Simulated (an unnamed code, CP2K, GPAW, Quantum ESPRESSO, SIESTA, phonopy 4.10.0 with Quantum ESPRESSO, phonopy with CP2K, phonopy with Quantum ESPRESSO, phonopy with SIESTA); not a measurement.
# LiBe3 (Pm-3m): frozen phonons in the unit cell

Is this structure of LiBe3 (Pm-3m) stable at the zone centre, and do the programs agree?

Calculated with Quantum ESPRESSO 7.5; DFT PBEsol, plane waves, GBRV ultrasoft pseudopotentials (first level).

The structure was built from a prototype and need not be the compound's stable phase.

### Step 1. Starting point

Symmetry: Pm-3m, No. 221, cubic system. The conventional cell has a = 3.509 Å, b = 3.509 Å, c = 3.509 Å, α = 90.00°, β = 90.00°, γ = 90.00°. Li has 12 Be at 2.48 Å nearest. Be has 4 Li at 2.48 Å and 8 Be at 2.48 Å nearest. Farther neighbours are not listed.

### Step 2. A first look

A cheap run with smearing and empty bands tells whether the crystal has a gap, which sets the smearing width and the k meshes later on.

This step: DFT PBEsol, scalar-relativistic, plane waves, PAW; PAW set soft_1 (unnamed code).

input.yaml

```yaml
crystal:
  lattice:
    - [3.50882129, 0.0, 0.0]
    - [0.0, 3.50882129, 0.0]
    - [0.0, 0.0, 3.50882129]
  atoms:
    - { symbol: Li, position: [0.0, 0.0, 0.0] }
    - { symbol: Be, position: [0.0, 0.5, 0.5] }
    - { symbol: Be, position: [0.5, 0.0, 0.5] }
    - { symbol: Be, position: [0.5, 0.5, 0.0] }
kpoints:
  mp_grid: { grid: [6, 6, 6] }
hamiltonian:
  xc: pbesol
  pseudopotentials: { kind: paw, paw: { folder: soft_1 }, xc_functional: pbe }
scf:
  occupations: { method: gaussian, width: 0.1 }
output:
  forces: true
  stress: true
  eigenvalues: true
```

Launch:

```
dft run input.yaml --threads 4 --pin off --max-ram 9216MiB --backend cpu --events-out ev --progress --plain --runs-dir out
```

Numbers of over 12 decimals in the logs are rounded to 6 here.

The program printed:

```text
Engine: dft, aarch64-unknown-linux-gnu
Pseudopotentials: kind: paw
Pseudopotential: Li, paw, valence charge 3, recommended cutoff 420 eV (normal), soft_1/Li.paw
Pseudopotential: Be, paw, valence charge 2, recommended cutoff 420 eV (normal), soft_1/Be.paw
Functional definition: PBEsol
  exchange = pbesol_x
  correlation = pbesol_c
Crystal: 4 atoms, lattice volume = 43.200 Å³
Basis set: ecut = 420 eV, 847 PW (Γ), exchange–correlation on 48×48×48 points (8 copies of the dense FFT grid, shifted against one another)
Bands: 9, of which v1, the nominal top of the filled ones, is band 5 counted from 1 (4 counted from 0)
Symmetry: 48 space group operations
Space group: Pm-3m (ITA 221), of the structure as read, at distance tolerance 3.5e-5 Å
k-points: 20 of 216
Non-local potential: Li, projectors of the file, l = 0: 3, l = 1: 2, l = 2: 1
Non-local potential: Be, projectors of the file, l = 0: 2, l = 1: 2, l = 2: 1
[...]
Σ components = -472.804046   (vs F -472.804046, Δ=0.00e0)
--- Forces (eV/Å), atoms counted from 1 ---
  atom   1  Li    -0.00000000     0.00000000     0.00000000
  atom   2  Be     0.00000000     0.00000000     0.00000000
  atom   3  Be    -0.00000000     0.00000000     0.00000000
  atom   4  Be     0.00000000    -0.00000000     0.00000000
  max |Σ_I F_I| component: 5.01e-31 eV/Å
--- Stress (GPa, compression-positive) ---
      -11.315846       0.000000       0.000000
        0.000000     -11.315846       0.000000
        0.000000       0.000000     -11.315846
  P = ⅓ Tr σ = -11.3158 GPa (-113.158 kbar)
--- Band table (eV; the first three rows and the last of 20) ---
  k-point 0: bands = ["-39.6470", "-3.6244", "4.0563", "4.0563", "4.0563", "8.4451", "8.4451", "10.7890", "12.9899"]
  k-point 1: bands = ["-39.6466", "-3.3819", "2.6481", "4.3731", "4.3731", "8.4559", "9.2874", "11.7390", "11.7511"]
  k-point 2: bands = ["-39.6457", "-2.6713", "0.5816", "5.3001", "5.3001", "8.4792", "9.2970", "9.2970", "9.2994"]
  k-point 19: bands = ["-39.6415", "1.2744", "2.2681", "2.2681", "2.2681", "4.8528", "4.8528", "4.8528", "9.9783"]
[key lines of the parts left out:]
SCF converged after 6 iterations
Free energy (F): -472.804046 eV
Fermi energy:    4.388512 eV
```

Run time: 0.26 s. Hardware: 4 threads of Arm Neoverse V2, shared host; peak memory 0.26 GiB.

Numbers from this step:

```
pressure          : -11.32 GPa
volume per atom   : 10.80 Å³
gap on the k-mesh : 0 eV
```

No gap opens on this mesh, so smearing is kept; the start stands at -11 GPa.

### Step 3. Relaxing the cell, Quantum ESPRESSO PBEsol

A level has its own equilibrium cell, which is sought here; levels that aren't relaxed below take the first one's cell. Plane waves with GBRV ultrasoft potentials: the basis doesn't move with the atoms and converges with the cutoff.

This step: DFT PBEsol, plane waves, GBRV ultrasoft pseudopotentials (Quantum ESPRESSO 7.5).

relax.py

```python
import os
import numpy as np
from ase.io import read, write
from ase.calculators.espresso import Espresso, EspressoProfile
from ase.constraints import FixSymmetry
from ase.optimize import BFGS
from ase.filters import FrechetCellFilter

def calculator(label):
    return Espresso(profile=EspressoProfile(command='mpirun -n 4 pw.x -nk 4', pseudo_dir=os.path.abspath('pseudo')), directory=label,
                    pseudopotentials={'Li': 'Li.upf', 'Be': 'Be.upf'}, kpts=(12, 12, 12),
                    input_data=dict(ecutwfc=61.0, ecutrho=366.0, occupations='smearing', smearing='fd', degauss=0.00735, conv_thr=1e-10,
                                    mixing_beta=0.7, electron_maxstep=200, tprnfor=True, tstress=True, disk_io='none'))

atoms = read('POSCAR')
atoms.set_constraint(FixSymmetry(atoms, symprec=1e-3))
atoms.calc = calculator('relax')
opt = BFGS(FrechetCellFilter(atoms), trajectory='relax.traj')
if not opt.run(fmax=0.002, steps=80):
    raise RuntimeError('relaxation not converged')
print('cell', atoms.cell.cellpar().round(4), 'volume per atom', round(atoms.get_volume() / len(atoms), 4))
```

POSCAR

```
Li Be
 1.0000000000000000
     3.5088212900000002    0.0000000000000000    0.0000000000000000
     0.0000000000000000    3.5088212900000002    0.0000000000000000
     0.0000000000000000    0.0000000000000000    3.5088212900000002
 Li  Be 
   1   3
Direct
  0.0000000000000000  0.0000000000000000  0.0000000000000000
  0.0000000000000000  0.5000000000000000  0.5000000000000000
  0.5000000000000000  0.0000000000000000  0.5000000000000000
  0.5000000000000000  0.5000000000000000  0.0000000000000000
```

Launch:

```
python relax.py
```

The program printed:

```text
[clock times left out]
Step          Energy          fmax
BFGS:    0    -1341.214317        0.744203
BFGS:    1    -1341.237580        0.715028
BFGS:    2    -1341.486937        0.093290
BFGS:    3    -1341.490571        0.012410
BFGS:    4    -1341.490639        0.000183
cell [ 3.3069  3.3069  3.3069 90.     90.     90.    ] volume per atom 9.0404
```

The steps of the relaxation:

```
step  energy less that of the first step (eV)  volume (Å³)
   1                                   0.0000        43.20
   2                                  -0.0233        42.86
   3                                  -0.2726        36.89
   4                                  -0.2763        36.07
   5                                  -0.2763        36.16
```

```
conventional cell, symmetrised  before  after   change
                         a (Å)   3.509  3.307   -5.8 %
                         b (Å)   3.509  3.307   -5.8 %
                         c (Å)   3.509  3.307   -5.8 %
              volume (Å³/atom)   10.80   9.04  -16.3 %
```

The relaxed structure:

```xyz
4
Lattice="3.3069 0.0000 0.0000 0.0000 3.3069 0.0000 0.0000 0.0000 3.3069" Properties=species:S:1:pos:R:3 pbc="T T T"
Li    0.0000    0.0000    0.0000
Be    0.0000    1.6534    1.6534
Be    1.6534    0.0000    1.6534
Be    1.6534    1.6534    0.0000
```

Worked out from the results:

```
volume per atom : 9.040 Å³
```

The cutoff is raised for this step, since the stress converges more slowly than the forces and a low one would shrink the cell.

### Step 4. Displaced cells, Quantum ESPRESSO PBEsol (own cell)

At the zone centre all cells move alike, so single atoms of the unit cell are moved, by 0.01 Å along the few directions that symmetry leaves unlike.

forces.py

```python
import os
import numpy as np
from ase.io import read, write
from ase.calculators.espresso import Espresso, EspressoProfile
from glob import glob

def calculator(label):
    return Espresso(profile=EspressoProfile(command='mpirun -n 4 pw.x -nk 4', pseudo_dir=os.path.abspath('pseudo')), directory=label,
                    pseudopotentials={'Li': 'Li.upf', 'Be': 'Be.upf'}, kpts=(12, 12, 12),
                    input_data=dict(ecutwfc=45.0, ecutrho=270.0, occupations='smearing', smearing='fd', degauss=0.00735, conv_thr=1e-10,
                                    mixing_beta=0.7, electron_maxstep=200, tprnfor=True, tstress=False, disk_io='none'))

forces = []
for name in sorted(glob('POSCAR-*')):
    atoms = read(name, format='vasp')
    atoms.calc = calculator(name.replace('POSCAR', 'disp'))
    forces.append(atoms.get_forces())
    print(name, 'energy', round(atoms.get_potential_energy(), 6), 'eV  largest force', round(float(abs(forces[-1]).max()), 5), 'eV/A', flush=True)
np.save('forces.npy', np.array(forces))
```

POSCAR

```
Li Be
 1.0000000000000000
     3.3068654000000000    0.0000000000000000    0.0000000000000000
     0.0000000000000000    3.3068654000000000    0.0000000000000000
     0.0000000000000000    0.0000000000000000    3.3068654000000000
 Li  Be 
   1   3
Direct
  0.0000000000000000  0.0000000000000000  0.0000000000000000
  0.0000000000000000  0.5000000000000000  0.5000000000000000
  0.5000000000000000  0.0000000000000000  0.5000000000000000
  0.5000000000000000  0.5000000000000000  0.0000000000000000
```

displace.py

```python
import phonopy
from phonopy.interface.calculator import read_crystal_structure, write_supercells_with_displacements

cell, info = read_crystal_structure('POSCAR', interface_mode='vasp')
ph = phonopy.Phonopy(cell, supercell_matrix=[1, 1, 1], primitive_matrix='P')
ph.generate_displacements(distance=0.01)
write_supercells_with_displacements('vasp', ph.supercell, ph.supercells_with_displacements)
ph.save('phonopy_disp.yaml')
print(len(ph.supercells_with_displacements), 'displaced supercells of', len(ph.supercell), 'atoms')
```

Launch:

```
python displace.py
python forces.py
```

The program printed:

```text
POSCAR-001 energy -1341.488972 eV  largest force 0.08156 eV/A
POSCAR-002 energy -1341.489074 eV  largest force 0.0511 eV/A
```

The largest force components lie between 0.051 and 0.082 eV/Å. The forces are taken at 45 Ry, well under the cutoff of the relaxation, so they carry a larger basis error.

### Step 5. From forces to phonons, Quantum ESPRESSO PBEsol (own cell)

Forces over shifts give the constants, symmetry fills in the rest, and the drift of the forces is removed so that the acoustic modes vanish at Γ.

phonons.py

```python
import numpy as np
import phonopy

ph = phonopy.load('phonopy_disp.yaml', produce_fc=False, is_nac=False)
f = np.load('forces.npy')
ph.forces = f - f.mean(axis=1, keepdims=True)
ph.produce_force_constants()
ph.symmetrize_force_constants()
ph.run_qpoints([[0, 0, 0]])
print('THz', np.round(ph.qpoints.frequencies[0], 3))
ph.set_irreps([0, 0, 0], degeneracy_tolerance=0.05)
ph.show_irreps()
```

Launch:

```
python phonons.py
```

The program printed:

```text
THz [-0.     0.     0.    13.708 13.708 13.708 15.642 15.642 15.642 19.613
 19.613 19.613]

-------------------------------
  Irreducible representations
-------------------------------
q-point: [0. 0. 0.]
Point group: m-3m
Point group at q-point: m-3m

Original rotation matrices:

     1         2         3         4         5         6
 --------  --------  --------  --------  --------  --------
  1  0  0  -1  0  0   0 -1  0   0  1  0  -1  0  0   1  0  0
  0  1  0   0 -1  0   1  0  0  -1  0  0   0 -1  0   0  1  0
  0  0  1   0  0 -1   0  0  1   0  0 -1   0  0  1   0  0 -1

     7         8         9        10        11        12
 --------  --------  --------  --------  --------  --------
  0  1  0   0 -1  0   1  0  0  -1  0  0   0 -1  0   0  1  0
 -1  0  0   1  0  0   0 -1  0   0  1  0  -1  0  0   1  0  0
  0  0  1   0  0 -1   0  0 -1   0  0  1   0  0 -1   0  0  1

    13        14        15        16        17        18
 --------  --------  --------  --------  --------  --------
 -1  0  0   1  0  0   0  1  0   0 -1  0   0  0  1   0  0 -1
  0  1  0   0 -1  0   1  0  0  -1  0  0   1  0  0  -1  0  0
  0  0 -1   0  0  1   0  0 -1   0  0  1   0  1  0   0 -1  0

    19        20        21        22        23        24
 --------  --------  --------  --------  --------  --------
  0  0  1   0  0 -1   0  0  1   0  0 -1   0  0  1   0  0 -1
  0 -1  0   0  1  0  -1  0  0   1  0  0   0  1  0   0 -1  0
  1  0  0  -1  0  0   0 -1  0   0  1  0  -1  0  0   1  0  0

    25        26        27        28        29        30
 --------  --------  --------  --------  --------  --------
  0  0 -1   0  0  1   0  0 -1   0  0  1   0  0 -1   0  0  1
  1  0  0  -1  0  0   0 -1  0   0  1  0  -1  0  0   1  0  0
  0 -1  0   0  1  0  -1  0  0   1  0  0   0  1  0   0 -1  0

    31        32        33        34        35        36
 --------  --------  --------  --------  --------  --------
  0  0 -1   0  0  1   0  1  0   0 -1  0   1  0  0  -1  0  0
[...]
37        38        39        40        41        42
 --------  --------  --------  --------  --------  --------
[...]
43        44        45        46        47        48
 --------  --------  --------  --------  --------  --------
[...]
Transformation matrix:

 1.000  0.000  0.000
 0.000  1.000  0.000
 0.000  0.000  1.000

Rotation matrices after transformation matrix:

     E         i        C4        S4       C4^2       sgh
 --------  --------  --------  --------  --------  --------
[...]
C4        S4       C4^2       sgh       C2        sgd
 --------  --------  --------  --------  --------  --------
[...]
C4^2       sgh       C2        sgd       C3        S6
 --------  --------  --------  --------  --------  --------
[...]
C2        sgd       C3        S6        C4        S4
 --------  --------  --------  --------  --------  --------
[...]
C3        S6        C2        sgd       C3        S6
 --------  --------  --------  --------  --------  --------
[...]
C4        S4        C3        S6        C4        S4
 --------  --------  --------  --------  --------  --------
[...]
0  1  0   0 -1  0   0  0  1   0  0 -1   0  0  1   0  0 -1
  1  0  0  -1  0  0   1  0  0  -1  0  0   0 -1  0   0  1  0

    C3        S6        C2        sgd       C3        S6
 --------  --------  --------  --------  --------  --------
  0 -1  0   0  1  0  -1  0  0   1  0  0   0 -1  0   0  1  0
  0  0  1   0  0 -1   0  0  1   0  0 -1   0  0 -1   0  0  1
 -1  0  0   1  0  0   0  1  0   0 -1  0   1  0  0  -1  0  0

    C2        sgd       C3        S6        C4        S4
 --------  --------  --------  --------  --------  --------
 -1  0  0   1  0  0   0  1  0   0 -1  0   1  0  0  -1  0  0
  0  0 -1   0  0  1   0  0 -1   0  0  1   0  0 -1   0  0  1
  0 -1  0   0  1  0  -1  0  0   1  0  0   0  1  0   0 -1  0

Character table:

  1 (  -0.000): T1u
    ( 3,   0.0) ( 3, 180.0) ( 1,   0.0) ( 1, 180.0) ( 1, 180.0) ( 1,   0.0)
    ( 1,   0.0) ( 1, 180.0) ( 1, 180.0) ( 1,   0.0) ( 1, 180.0) ( 1,   0.0)
    ( 1, 180.0) ( 1,   0.0) ( 1, 180.0) ( 1,   0.0) ( 0,   0.0) ( 0,   0.0)
    ( 1, 180.0) ( 1,   0.0) ( 0,   0.0) ( 0,   0.0) ( 1,   0.0) ( 1, 180.0)
    ( 0,   0.0) ( 0,   0.0) ( 1, 180.0) ( 1,   0.0) ( 0,   0.0) ( 0,   0.0)
    ( 1,   0.0) ( 1, 180.0) ( 0,   0.0) ( 0,   0.0) ( 1,   0.0) ( 1, 180.0)
    ( 0,   0.0) ( 0,   0.0) ( 1, 180.0) ( 1,   0.0) ( 0,   0.0) ( 0,   0.0)
    ( 1, 180.0) ( 1,   0.0) ( 0,   0.0) ( 0,   0.0) ( 1,   0.0) ( 1, 180.0)

  4 (  13.708): T1u
    ( 3,   0.0) ( 3, 180.0) ( 1,   0.0) ( 1, 180.0) ( 1, 180.0) ( 1,   0.0)
    ( 1,   0.0) ( 1, 180.0) ( 1, 180.0) ( 1,   0.0) ( 1, 180.0) ( 1,   0.0)
    ( 1, 180.0) ( 1,   0.0) ( 1, 180.0) ( 1,   0.0) ( 0,   0.0) ( 0,   0.0)
    ( 1, 180.0) ( 1,   0.0) ( 0,   0.0) ( 0,   0.0) ( 1,   0.0) ( 1, 180.0)
    ( 0,   0.0) ( 0,   0.0) ( 1, 180.0) ( 1,   0.0) ( 0,   0.0) ( 0,   0.0)
    ( 1,   0.0) ( 1, 180.0) ( 0,   0.0) ( 0,   0.0) ( 1,   0.0) ( 1, 180.0)
    ( 0,   0.0) ( 0,   0.0) ( 1, 180.0) ( 1,   0.0) ( 0,   0.0) ( 0,   0.0)
    ( 1, 180.0) ( 1,   0.0) ( 0,   0.0) ( 0,   0.0) ( 1,   0.0) ( 1, 180.0)

  7 (  15.642): T2u
[...]
10 (  19.613): T1u
    ( 3,   0.0) ( 3, 180.0) ( 1,   0.0) ( 1, 180.0) ( 1, 180.0) ( 1,   0.0)
    ( 1,   0.0) ( 1, 180.0) ( 1, 180.0) ( 1,   0.0) ( 1, 180.0) ( 1,   0.0)
    ( 1, 180.0) ( 1,   0.0) ( 1, 180.0) ( 1,   0.0) ( 0,   0.0) ( 0,   0.0)
    ( 1, 180.0) ( 1,   0.0) ( 0,   0.0) ( 0,   0.0) ( 1,   0.0) ( 1, 180.0)
    ( 0,   0.0) ( 0,   0.0) ( 1, 180.0) ( 1,   0.0) ( 0,   0.0) ( 0,   0.0)
    ( 1,   0.0) ( 1, 180.0) ( 0,   0.0) ( 0,   0.0) ( 1,   0.0) ( 1, 180.0)
    ( 0,   0.0) ( 0,   0.0) ( 1, 180.0) ( 1,   0.0) ( 0,   0.0) ( 0,   0.0)
    ( 1, 180.0) ( 1,   0.0) ( 0,   0.0) ( 0,   0.0) ( 1,   0.0) ( 1, 180.0)
```

Worked out from the results:

* highest optical zone-centre mode (no LO-TO term): 654.2 cm⁻¹
* lowest optical zone-centre mode: 457.2 cm⁻¹

No LO-TO term; unit eigenvectors of the mass-weighted matrix. Modes at Γ, with each element's share of the kinetic energy:

```
mode  frequency (cm⁻¹)  symmetry  Li %  Be %
   1               0.0       T1u    20    80
   2               0.0       T1u    20    80
   3               0.0       T1u    20    80
   4             457.2       T1u    10    90
   5             457.2       T1u    10    90
   6             457.2       T1u    10    90
   7             521.8       T2u     0   100
   8             521.8       T2u     0   100
   9             521.8       T2u     0   100
  10             654.2       T1u    70    30
  11             654.2       T1u    70    30
  12             654.2       T1u    70    30
```

Displacements in mode 6 (457.2 cm⁻¹), the largest set to 1:
```
Li1 -0.42  0.00 -0.04
Be2  1.00  0.00 -0.03
Be3 -0.34  0.01 -0.03
Be4 -0.34  0.00  0.09
```

Displacements in mode 9 (521.8 cm⁻¹), the largest set to 1:
```
Li1  0.00  0.00  0.00
Be2  0.00 -0.16  0.25
Be3 -1.00  0.00 -0.25
Be4  1.00  0.16  0.00
```

The lowest optical mode at Γ lies at 457 cm⁻¹.

### Step 6. Displaced cells, GPAW LDA dzp

Atomic orbitals (dzp) on a grid make a smaller and less complete basis than plane waves.

This step: DFT LDA, scalar-relativistic, numerical atomic orbitals (dzp), GPAW PAW setups (GPAW 26.7.0).

forces.py

```python
import os
import numpy as np
from ase.io import read, write
from gpaw import GPAW, FermiDirac
from glob import glob
from ase.parallel import parprint, world

def calculator(label):
    return GPAW(mode='lcao', basis='dzp', h=0.14, xc='LDA', kpts={'size': (12, 12, 12), 'gamma': True},
                occupations=FermiDirac(0.1), convergence={'density': 1e-7}, maxiter=200, txt=label + '.txt')

forces = []
for name in sorted(glob('POSCAR-*')):
    atoms = read(name, format='vasp')
    atoms.calc = calculator(name.replace('POSCAR', 'disp'))
    forces.append(atoms.get_forces())
    parprint(name, 'energy', round(atoms.get_potential_energy(), 6), 'eV  largest force', round(float(abs(forces[-1]).max()), 5), 'eV/A', flush=True)
if world.rank == 0:
    np.save('forces.npy', np.array(forces))
```

POSCAR is that of step 4.

displace.py is that of step 4.

Launch:

```
python displace.py
mpirun -n 4 gpaw python forces.py
```

The program printed:

```text
POSCAR-001 energy -12.049289 eV  largest force 0.08285 eV/A
```

The run was cut off at its time limit.

The time allotted to this level ran out, so this level gives no phonons.

### Step 7. Forces on displaced atoms, SIESTA PBEsol DZP

Strictly confined atomic orbitals (DZP) keep the basis small; forces then carry an error of the basis and a ripple from the real-space grid.

This step: DFT PBEsol, numerical atomic orbitals (DZP), PseudoDojo norm-conserving pseudopotentials converted to PSML (SIESTA 5.4.2).

forces.py

```python
import os
import numpy as np
from ase.io import read, write
from ase.units import Rydberg
from ase.calculators.siesta import Siesta
from ase.calculators.siesta.parameters import Species
from glob import glob

def calculator(label):
    return Siesta(label='siesta', directory=label, command='mpirun -n 4 siesta < PREFIX.fdf > PREFIX.out', xc='PBEsol', basis_set='DZP',
                  energy_shift=0.002 * Rydberg, mesh_cutoff=800 * Rydberg, spin='non-polarized', pseudo_path=os.path.abspath('pseudo'), symlink_pseudos=True,
                  species=[Species(symbol=e, basis_set='DZP', pseudopotential=e + '.psml') for e in ['Li', 'Be']],
                  fdf_arguments={'kgrid.MonkhorstPack': ['12 0 0 0.0', '0 12 0 0.0', '0 0 12 0.0'], 'SCF.DM.Tolerance': 1e-6, 'MaxSCFIterations': 200, 'SCF.MustConverge': True,
                                 'ElectronicTemperature': '0.1 eV', 'SCF.Mixer.Weight': 0.2, 'SCF.Mixer.History': 8, 'Diag.ParallelOverK': True, 'PAO.Polarization.NonPerturbative': True,
                                 'Grid.CellSampling': ['0.5 0.5 0.0', '0.5 0.0 0.5', '0.0 0.5 0.5']})

forces = []
for name in sorted(glob('POSCAR-*')):
    atoms = read(name, format='vasp')
    atoms.calc = calculator(name.replace('POSCAR', 'disp'))
    forces.append(atoms.get_forces())
    print(name, 'energy', round(atoms.get_potential_energy(), 6), 'eV  largest force', round(float(abs(forces[-1]).max()), 5), 'eV/A', flush=True)
np.save('forces.npy', np.array(forces))
```

POSCAR is that of step 6.

displace.py is that of step 6.

Launch:

```
python displace.py
python forces.py
```

The program printed:

```text
POSCAR-001 energy -1325.879807 eV  largest force 0.08593 eV/A
POSCAR-002 energy -1325.879884 eV  largest force 0.05759 eV/A
```

Numbers from this step:

```
net force left over, by displaced cell : 1.30e-4, 6.00e-5 eV/Å
```

The largest force components lie between 0.058 and 0.086 eV/Å.

(Part 1 of 2 ends here.)

[Host names and launcher messages were left out of these logs when they were recorded.]

[Logs are printed without paths, hosts, clocks, repeated set-up lines and the standing remarks that a program may print on its own settings, such as how far it seeks lower states.]

[Hosts, paths, dates, database ids (printed as entryN), source tags and the programs' standing remarks are cut or masked in the printed files.]
